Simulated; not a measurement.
# Simulated STM of Fe monolayer on Hf(0001), started ferromagnetic, part 4 of 4

What would an STM show on Fe monolayer on Hf(0001), started ferromagnetic at several biases?

Plane-wave DFT, PBE, built-in PAW (the session's first sound run).

So far, work function, upper face (eV): step 2 (relaxation) 3.86; step 3 (band densities for the images) 3.84.

## (5) The same run with other settings: efield.ramp_width = 0.15

Level of this step: plane-wave DFT, PBE, built-in PAW; Tersoff-Hamann images.

Another changed input: it repeats the earlier run that gave the images with efield.ramp_width from 0.06 to 0.15; its output block differs too.

Input file input.yaml:

```yaml
crystal:
  lattice:
    - [6.4, 0.0, 0.0]
    - [1.6, 2.7712812921, 0.0]
    - [0.0, 0.0, 26.7516288]
  atoms:
    - { symbol: Hf, position: [0.0, 0.0, 0.3177376624] }
    - { symbol: Hf, position: [0.5, 0.0, 0.3177376624] }
    - { symbol: Hf, position: [0.33333333, 0.66666667, 0.4123562002] }
    - { symbol: Hf, position: [0.83333333, 0.66666667, 0.4123562002] }
    - { symbol: Hf, position: [-1.05e-08, 1.05e-08, 0.508389117] }
    - { symbol: Hf, position: [0.4999999895, 1.05e-08, 0.508389117] }
    - { symbol: Hf, position: [0.3333333304, 0.6666666696, 0.604522231] }
    - { symbol: Hf, position: [0.8333333304, 0.6666666696, 0.604522231] }
    - { symbol: Fe, position: [-1.177e-07, 1.177e-07, 0.674680227], spin: 3.0 }
    - { symbol: Fe, position: [0.4999998823, 1.177e-07, 0.674680227], spin: 3.0 }
magnetization:
  spin_polarized: true
kpoints:
  mp_grid: { grid: [12, 24, 1] }
hamiltonian:
  xc: pbe
scf:
  occupations: { method: fermi_dirac, width: 0.05 }
  convergence: { dr2_threshold: 1.0e-09 }
  n_extra_bands: 22
efield:
  axis: 3
  dipole_correction: true
  ramp_position: 0.97
  ramp_width: 0.15
output:
  band_densities: [{ e_range: [-0.4, 0] }, { e_range: [0, 0.4] }]
  write_potential: true
  write_density: true
  volumetric_format: npy
```

Run with:

```console
dft run input.yaml --threads 4 --pin off --max-ram 6144MiB --backend cpu --events-out ev --progress --plain --runs-dir out
```

Numbers of over 12 decimals in the logs are rounded to 6 here.

The program printed:

```text
[...]
Crystal: 10 atoms, lattice volume = 474.472 Å³
Basis set: ecut = 420 eV, 9361 PW (Γ)
Bands: 142, of which v1, the nominal top of the filled ones, is band 120 counted from 1 (119 counted from 0)
Symmetry: 4 space group operations
k-points: 85 of 288 (time reversal used)
[...]
Starting moments: Σ|m| = 6 μB on 2 of 10 sites
[...]
SCF iter   1: F=—  HF=-134729.934918 eV  |F-HF|=—  |Δ(HF+E_count)|=         —  Δρ=1.93e-2 (↑1.55e-2 ↓1.93e-2)  dr2=8.70e1  dr2_m=1.25e-1  M=5.148 μB ∫|m|=6.428 μB  β_m=1.00  ethr=3.10e-3  p=0.000 e·Å  D=5.06e-7 V/Å  ΔV_dip=-0.00 eV  dr2_dipole=1.81e1  V_vac-E_F(+/−)=6.74/6.74 eV  ⟨swp⟩=7.3  Hψ=79740  notcnv=0  defer=74
[...]
SCF iter  24: F=-134726.591641 eV  HF=-134726.591641 eV  |F-HF|=5.82e-10  |Δ(HF+E_count)|=  5.82e-11  Δρ=1.07e-7 (↑2.25e-8 ↓1.07e-7)  dr2=3.35e-10  dr2_m=1.11e-11  M=4.862 μB ∫|m|=6.557 μB  ethr=1.00e-12  p=0.053 e·Å  D=2.03e-2 V/Å  ΔV_dip=-0.54 eV  dr2_dipole=1.74e-10  V_vac-E_F(+/−)=3.84/4.38 eV  ⟨swp⟩=1.9  Hψ=50731  notcnv=0
WARN: efield: at this solve's end the planar-averaged density reaches 1.24e-4 e/Å³ inside the ramp window [0.9326, 0.1574] (bound 1e-5 e/Å³); the window's nearer edge stands 4.29 Å from this solve's nearest atom along the axis. Its work functions, free energy, forces, stress, dipole, levels and responses can be off, and this figure does not tell by how much. The cell may have no vacuum along `efield.axis`. A short vacuum, a low `basis.ecutwfc` or `basis.ecutrho_ratio` and negative occupations (`scf.occupations.method`) can put density there. See the manual's quickstart, § The vacuum guard
SCF 1 converged in 24 iterations: F = -134726.591641 eV  dr2 = 3.35e-10
[...]
SCF converged after 24 iterations
[...]
Magnetization: 4.8615 μB (122.4308 up, 117.5692 down)
Absolute magnetization: 6.5641 μB (∫|ρ↑−ρ↓|, with the PAW one-centre terms)
[...]
Per-site moments (μB) at R_I (Å): [(0.034226, 1.292666), (0.034226, 1.292666), (-0.010854, 1.292666), (-0.010854, 1.292666), (0.068743, 1.305306), (0.068743, 1.305306), (-0.184125, 1.086361), (-0.184125, 1.086361), (2.511637, 1.086361), (2.511637, 1.086361)]
Free energy (F): -134726.591641 eV
[...]
Internal energy: -134726.472141 eV  (E = F + TS)
E sigma→0 (E₀):  -134726.531891 eV
Entropy (-TS):   -0.119500 eV (-11.950 meV/atom)
Fermi energy:    6.148226 eV
Dipole field:    D = 0.020286 V/Å  (p = 0.053192 e·Å, saw-weighted, corrected)
Work function:   Φ+ = 3.8376 eV   Φ− = 4.3790 eV
[...]
Vacuum region:   at the solve's end the planar-averaged density reaches 1.24e-4 e/Å³ inside the ramp window [0.9326, 0.1574] (bound 1e-5 e/Å³)
[...]
--- Band table (eV; the first three rows and the last of 170) ---
  k-point 0 ↑: bands = [... 116 lower, 5.1277, 5.2342, 5.8762, 6.0493, 6.4605, 6.5196, 6.6868, 7.2435, ... 18 higher]
  k-point 1 ↑: bands = [... 116 lower, 5.1449, 5.2419, 5.8928, 6.0411, 6.4437, 6.4653, 6.6668, 7.1652, ... 18 higher]
  k-point 2 ↑: bands = [... 116 lower, 5.1847, 5.2719, 5.9295, 6.0053, 6.3146, 6.3835, 6.6198, 6.9698, ... 18 higher]
  k-point 84 ↓: bands = [... 116 lower, 5.7581, 5.7581, 6.1786, 6.1786, 6.2736, 6.2736, 6.5640, 6.5640, ... 18 higher]
--- Band densities, each state counted as filled ---
  window                                       electrons  max residual (eV)  cut levels
  e_range: [-0.4, 0]                 2.562500 + 3.618056             1.3e-6           0
  e_range: [0, 0.4]                  2.097222 + 3.600694             4.6e-6           0
```

The job ended after 7.3 min (4 threads of Intel Xeon 6975P-C (Granite Rapids), shared host; peak memory 5.1 GiB).

This step gave:

| Quantity | Value |
| --- | --- |
| work function, upper face | 3.838 eV |
| work function, lower face | 4.379 eV |
| dipole along the normal | 0.05319 e·Å |
| step between the vacuum levels | -0.5414 eV |

Tip height over the top atom over a1 and a2. Constant current at the density 1.658e-04 e/Å^3, sample bias -0.4 V.

Ten even steps from '_' (2.980 Å) to '@' (3.027 Å):
```
____..::--======--::..____..::--======--::..__
____..::::--------::..____....::--------::..__
..__....::::::::::::....__....::::::::::::....
......::::::::::::::::........::::::::::::::..
::::::::::::......::::::::::::::::......::::::
--------::::......::::--------::::........::::
--======--::........::--======--::........::--
==++++++==::........::==++++++==--::......::==
==++****++--::......--==++****++==::......::==
++**####**==--......--==**####**++--::....::==
++########++--::....--==**##%%##**==::....::==
++##%%%%%%**==::....--++**%%%%%%##++--::..::==
++##%%@@%%##++--::::--==**%%@@%%##**==::::::==
++##%%@@@@%%**==::::::==**%%@@@@%%##==::::::==
==##%%@@@@%%##==--::::==**%%@@@@@@##++--::::--
==**%%@@@@@@##++--::::==**%%@@@@@@%%**==::::--
--++%%@@@@@@%%++--::::--++##@@@@@@%%**==::::::
--++##%%@@@@%%**==::..::==**%%@@@@%%**==::..::
::==**%%@@@@%%**==::..::--**##%%@@%%**==::....
..--++##%%%%##**==::....::++##%%%%%%**==::....
..::==**##%%##**==::____::==**##%%##**==::..__
__..--++**####++==::____..--++**####**==::..__
__..::==++****++==::______::==++****++==::..__
____..--==++++==--::______..--==++++++==::..__
```
Columns: a1 from 0 to 0.978; rows upwards: a2 from 0 to 0.958.

Tip height over the top atom over a1 and a2. Constant current at the density 1.742e-04 e/Å^3, sample bias -0.4 V, tip polarisation 0.4 along the up spin.

Ten even steps from '0' (2.972 Å) to '9' (3.019 Å):
```
99875434578998754345789
99875323468998754234689
99875322357898753223578
89875211246898753112468
88875210135788753101357
78875210125788753100246
67875310014678753100135
57775310013577754100025
57775310012467764200024
46775420012467764210024
46776431112456765311123
45676532112456765421123
45676543223456766532224
45677654333456776543334
56677665444556776654445
56677766555566777665555
66777776666667777766666
77777777777777777777777
87776677788877766777888
88776677888887766678888
98876667889988766677899
99876556789998765567899
99875556789998765557899
99875445689998754456799
```
Columns: a1 from 0 to 0.978; rows upwards: a2 from 0 to 0.958.

Tip height over the top atom over a1 and a2. Constant current at the density 1.755e-04 e/Å^3, sample bias +0.4 V.

Ten even steps from '_' (2.90 Å) to '@' (3.07 Å):
```
____::==**######**==..____..==**######**==::__
____::==**##%%%%**==::____..--**##%%%%##++--..
....::==**%%%%%%##++--......--**##%%%%##**==::
::..::==**%%@@@@%%**==::..::--**##%%@@%%##++--
--::::==**%%@@@@@@##++--::::==**##@@@@@@%%**==
==----==**%%@@@@@@%%**==----==**##@@@@@@%%##++
++==--==**%%@@@@@@%%##++==--==**##@@@@@@@@##**
**====++**%%@@@@@@@@%%**++====**##@@@@@@@@%%**
**++==++**##@@@@@@@@%%##++++++**##%%@@@@@@%%##
##++++++**##%%@@@@@@%%##**++++**##%%@@@@@@%%##
##**++++**##%%@@@@@@%%##**++++****%%@@@@@@%%##
##**++++****##%%@@@@%%##****++++**##%%%%@@%%##
##****++****##%%%%%%%%##****++++**####%%%%%%##
##****++++****##########****++++****##########
******++++******************++++**************
****++++++++****************++++++************
++++++++++++++++++++++++++++++++++++++++++++++
====++++++++++++==========++++++++++++========
--==++++**++++====------====++++**++++==------
::--==++****++==--::::::--==++++**++++==::::::
..::==++******++--::....::--++******++==::....
__..--++******++==::____..--==******++==::..__
__..--==**##****==::______::==****##**++--..__
____::==**####**++--..____::==**####**++--..__
```
Columns: a1 from 0 to 0.978; rows upwards: a2 from 0 to 0.958.

Tip height over the top atom over a1 and a2. Constant current at the density 1.623e-04 e/Å^3, sample bias +0.4 V, tip polarisation 0.4 along the up spin.

Values in Å, 12 rows by 16 columns, each cell a mean:
```
2.963 2.971 2.993 3.011 3.018 3.011 2.994 2.971 2.963 2.976 2.996 3.013 3.018 3.009 2.988 2.970
2.971 2.974 2.993 3.014 3.026 3.023 3.009 2.984 2.971 2.977 2.997 3.018 3.027 3.022 3.003 2.982
2.983 2.979 2.994 3.015 3.030 3.033 3.022 2.999 2.982 2.981 2.997 3.019 3.032 3.032 3.017 2.997
2.995 2.986 2.994 3.013 3.030 3.037 3.031 3.011 2.994 2.986 2.996 3.017 3.033 3.037 3.027 3.010
3.004 2.992 2.994 3.009 3.026 3.035 3.034 3.019 3.002 2.991 2.995 3.012 3.029 3.036 3.031 3.018
3.008 2.996 2.993 3.002 3.018 3.028 3.030 3.021 3.007 2.994 2.993 3.005 3.020 3.029 3.029 3.020
3.007 2.997 2.992 2.996 3.007 3.017 3.021 3.016 3.006 2.995 2.992 2.998 3.009 3.018 3.020 3.015
3.002 2.996 2.991 2.992 2.998 3.004 3.007 3.006 3.002 2.995 2.990 2.993 2.999 3.005 3.007 3.006
2.992 2.992 2.991 2.991 2.992 2.992 2.992 2.992 2.993 2.992 2.991 2.991 2.992 2.992 2.992 2.992
2.980 2.986 2.992 2.994 2.992 2.987 2.981 2.977 2.981 2.987 2.992 2.994 2.992 2.986 2.979 2.978
2.969 2.979 2.993 2.999 2.998 2.989 2.976 2.967 2.970 2.983 2.994 3.000 2.997 2.987 2.974 2.967
2.962 2.973 2.993 3.006 3.008 2.998 2.982 2.965 2.963 2.978 2.995 3.007 3.007 2.996 2.977 2.964
```
Columns: a1 from 0 to 0.978; rows upwards: a2 from 0 to 0.958.

| quantity | this run | earlier run | difference |
| --- | --- | --- | --- |
| work function, upper face (eV) | 3.838 | 3.837 | 0.0011 |
| work function, lower face (eV) | 4.379 | 4.381 | -0.0024 |
| dipole along the normal (e·Å) | 0.05319 | 0.05341 | -2.1e-4 |
| total moment (μB) | 4.862 | 4.862 | -2.9e-5 |
| decay constant at -0.4 V (Å⁻¹) | 1.130 | 1.130 | 4.3e-5 |
| corrugation at -0.4 V, setpoint from 3 Å (Å) | 0.04693 | 0.04693 | 2.3e-6 |
| corrugation at -0.4 V, setpoint from 3 Å, polarised tip (Å) | 0.04709 | 0.04709 | -1.6e-6 |
| decay constant at +0.4 V (Å⁻¹) | 1.027 | 1.027 | 3.7e-5 |
| corrugation at +0.4 V, setpoint from 3 Å (Å) | 0.1700 | 0.1700 | 3.5e-6 |

Nothing in the table moves by 0.01 in its unit (for the dipole 0.5 % and 5e-5 e·Å). The run took 24 SCF cycles against 22.

## (6) Results

```json
{"work function": "3.84 eV", "filled states, sample bias -0.05 V, setpoint the mean density at 3 Å": "corrugation 0.033 Å, highest over Hf", "filled states, sample bias -0.05 V, setpoint the mean density at 4.5 Å": "corrugation 0.015 Å, highest over Hf", "filled states, sample bias -0.4 V, setpoint the mean density at 3 Å": "corrugation 0.047 Å, highest 1.9 Å off the nearest upper atom (Fe)", "filled states, sample bias -0.4 V, setpoint the mean density at 4.5 Å": "corrugation 0.024 Å, highest 1.9 Å off the nearest upper atom (Fe)", "filled states, sample bias -1.2 V, setpoint the mean density at 3 Å": "corrugation 0.044 Å, highest 1.9 Å off the nearest upper atom (Fe)", "filled states, sample bias -1.2 V, setpoint the mean density at 4.5 Å": "corrugation 0.022 Å, highest 1.9 Å off the nearest upper atom (Fe)", "empty states, sample bias +0.05 V, setpoint the mean density at 3 Å": "corrugation 0.38 Å, highest over Hf", "empty states, sample bias +0.05 V, setpoint the mean density at 4.5 Å": "corrugation 0.13 Å, highest over Hf", "empty states, sample bias +0.4 V, setpoint the mean density at 3 Å": "corrugation 0.17 Å, highest over Hf", "empty states, sample bias +0.4 V, setpoint the mean density at 4.5 Å": "corrugation 0.051 Å, highest over Hf", "empty states, sample bias +1.2 V, setpoint the mean density at 3 Å": "corrugation 0.057 Å, highest over Fe", "empty states, sample bias +1.2 V, setpoint the mean density at 4.5 Å": "corrugation 0.0048 Å, too flat to name a site"}
```

The bright spots lie over Hf or, by bias and height, over a site between the upper atoms in the filled states and over Hf or, by bias and height, over Fe in the empty states, with corrugations from 0.0048 to 0.38 Å. Between 3 and 5 Å the density falls as exp(−2κz) with κ from 0.90 to 1.16 Å⁻¹, so the current drops by a factor of 6.1 to 10 per ångström. A spin-polarised tip changes the corrugation; over all biases run the largest change is from 0.38 to 0.25 Å. Windows of 0.1 eV or less hold few states of the mesh, so their images are sensitive to sampling. The Tersoff-Hamann model takes an s-wave tip and leaves out forces between tip and sample. The in-plane cell was held at the value typed in, not relaxed. The magnetic order is the one reached from the typed start; other orders were not compared. Spin-orbit coupling is left out, which matters for the bands of elements this heavy.

[Logs are printed without paths, hosts, clocks, repeated set-up lines and the standing remarks that a program may print on its own settings, such as how far it seeks lower states.]

[Hosts, paths, dates, database ids (printed as entryN), source tags and the programs' standing remarks are cut or masked in the printed files.]
